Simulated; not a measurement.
```cif
data_mo
_symmetry_space_group_name_H-M 'P 1'
_symmetry_Int_Tables_number 1
_cell_length_a 7.5000
_cell_length_b 7.5000
_cell_length_c 2.2042
_cell_angle_alpha 90.000
_cell_angle_beta 90.000
_cell_angle_gamma 90.000
_cell_volume 123.99
loop_
_atom_site_label
_atom_site_type_symbol
_atom_site_fract_x
_atom_site_fract_y
_atom_site_fract_z
_atom_site_occupancy
Mo1 Mo 0.50000 0.50000 0.00000 1
_calc_subject 'linear Mo chain under tension and compression'
_calc_method 'DFT PBE, plane waves, PAW; relaxation of a chain's period (and 2 further levels or steps)'
_calc_program 'unnamed code'
_calc_settings_of_one_run 'cutoff 420 eV, 1×1×28 k-mesh, Fermi-Dirac occupations, smearing width 0.05 eV, collinear spin, starting moments 3 μB'
_calc_cost '11 runs, 7.6 min in all on 4 threads of Arm Neoverse V1, shared host (the runs of this entry)'
_calc_notes 'Values taken over the cell’s volume include its vacuum. The program’s warnings: seeded moment not kept. No search over magnetic orders was made; another may lie lower. For the perfect chain only parallel moments were started; its antiparallel and spiral orders were not tested. The lead’s cell of one atom keeps the chain straight and evenly spaced; a zigzag or dimerised form may lie lower.'
_calc_relaxed_cell_length '2.204 Å'
_calc_conductance_at_period_x_0p88 '6.00 G₀'
_calc_conductance_at_period_x_1p0 '6.00 G₀'
_calc_conductance_at_period_x_1p13 '4.70 G₀'
_calc_conductance_at_period_x_1p3 '3.18 G₀'
_calc_absolute_moment_at_period_x_0p88 '0 μB'
_calc_absolute_moment_at_period_x_1p0 '0 μB'
_calc_absolute_moment_at_period_x_1p3 '4.23 μB'
```

[Logs are printed without paths, hosts, clocks, repeated set-up lines and the standing remarks that a program may print on its own settings, such as how far it seeks lower states.]

[Hosts, paths, dates, database ids (printed as entryN), source tags and the programs' standing remarks are cut or masked in the printed files.]
